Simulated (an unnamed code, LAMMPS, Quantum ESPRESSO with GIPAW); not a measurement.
# P6Ca3O18: which units give the 31P lines?

The model is a phosphate glass of 27 atoms, P6Ca3O18, relaxed by DFT. Its 31P parameters were calculated by GIPAW (PBE, shifts against 85 % H3PO4).

Simulated spectrum: 31P MAS at 30 kHz, 16.4 T (282.9 MHz), lines broadened by 6 ppm; rigid lattice, with dipolar and J couplings left out.

δ (ppm), intensity and a bar:
```
      133       0.00 
      120       0.00 
      108       0.00 
       96       0.03 #
       84       0.01 
       76       0.14 ####
       72       0.05 ##
       60       0.04 #
       48       0.00 
       36       0.00 
       24       0.00 
       12       0.00 
        0       0.02 #
      -13       1.00 ##############################
      -14       1.00 ##############################
      -25       0.27 ########
      -30       0.97 #############################
      -37       0.41 ############
      -40       0.70 #####################
      -49       0.26 ########
      -61       0.01 
      -73       0.00 
      -85       0.00 
      -97       0.00 
     -109       0.00 
     -121       0.04 #
     -133       0.08 ##
     -135       0.10 ###
     -145       0.04 #
     -158       0.00 
     -170       0.00 
     -182       0.00 
     -194       0.00 
     -206       0.00 
     -218       0.00 
     -230       0.00 
     -242       0.03 #
     -254       0.00 
     -266       0.00 
     -278       0.00 
     -289       0.00
```

Well-separated maxima, weaker and overlapping ones left out (ppm: height): 76: 0.14, -14: 1.00, -30: 0.97, -40: 0.70, -135: 0.10. Spinning sidebands lie 106 ppm apart.

```csv
line,δ_iso (ppm),span on the shift scale (ppm)
1,-11.4,163.1
2,-14.6,152.4
3,-28.4,227.8
4,-30.6,231.9
5,-39.5,150.3
6,-45.2,145.7
```

Q: Sort the P atoms by their surroundings.

In the model: Q1: lines 1, 2; Q2: lines 3, 4; Q3: lines 5, 6. The classes stand apart in shift.

```csv
atom,surroundings,further,mean bond (Å),bridge angle (°),δ_iso (ppm)
P5,Q1,next 1 P,1.575,134,-11.4
P1,Q1,next 1 P,1.566,149,-14.6
P4,Q2,next 2 P,1.566,135,-28.4
P6,Q2,next 2 P,1.565,138,-30.6
P3,Q3,next 3 P,1.550,137,-39.5
P2,Q3,next 3 P,1.550,140,-45.2
```

The mean 31P shift falls with the number of bridging anions, by 13 to 16 ppm per bridge from Q1 to Q3, the order on which Qn assignments rest, though with so few atoms angles weigh in as well. A cell this small, quenched at 20 K/ps, samples local units but gives no reliable shares of them. The k mesh (2×2×2, shifted) is coarse and was not converged for this cell. The reference line of 31P has a scatter of 0.93 ppm.

Measured cost of this study's runs, whether or not they are used above (PBE, CaP2O6, 27 atoms, k-mesh 2×2×2, cutoff 50 Ry), all on 4 MPI ranks of Arm Neoverse V2, shared host:

| program | run | wall time |
| --- | --- | --- |
| Quantum ESPRESSO's pw.x | SCF | 4.4 min |
| Quantum ESPRESSO's gipaw.x | NMR shieldings | 25 min |

Each time is that of one step. Some steps read the files of earlier runs, which need not all be listed here.

[Logs are printed without paths, hosts, clocks, repeated set-up lines and the standing remarks that a program may print on its own settings, such as how far it seeks lower states.]

[Hosts, paths, dates, database ids (printed as entryN), source tags and the programs' standing remarks are cut or masked in the printed files.]

[Where a shifted k mesh is named, it is that of the shielding runs; field gradients and relaxations by the unnamed code can have run on the unshifted mesh.]

[This study's Quantum ESPRESSO runs used a patched development version (8.0dev).]
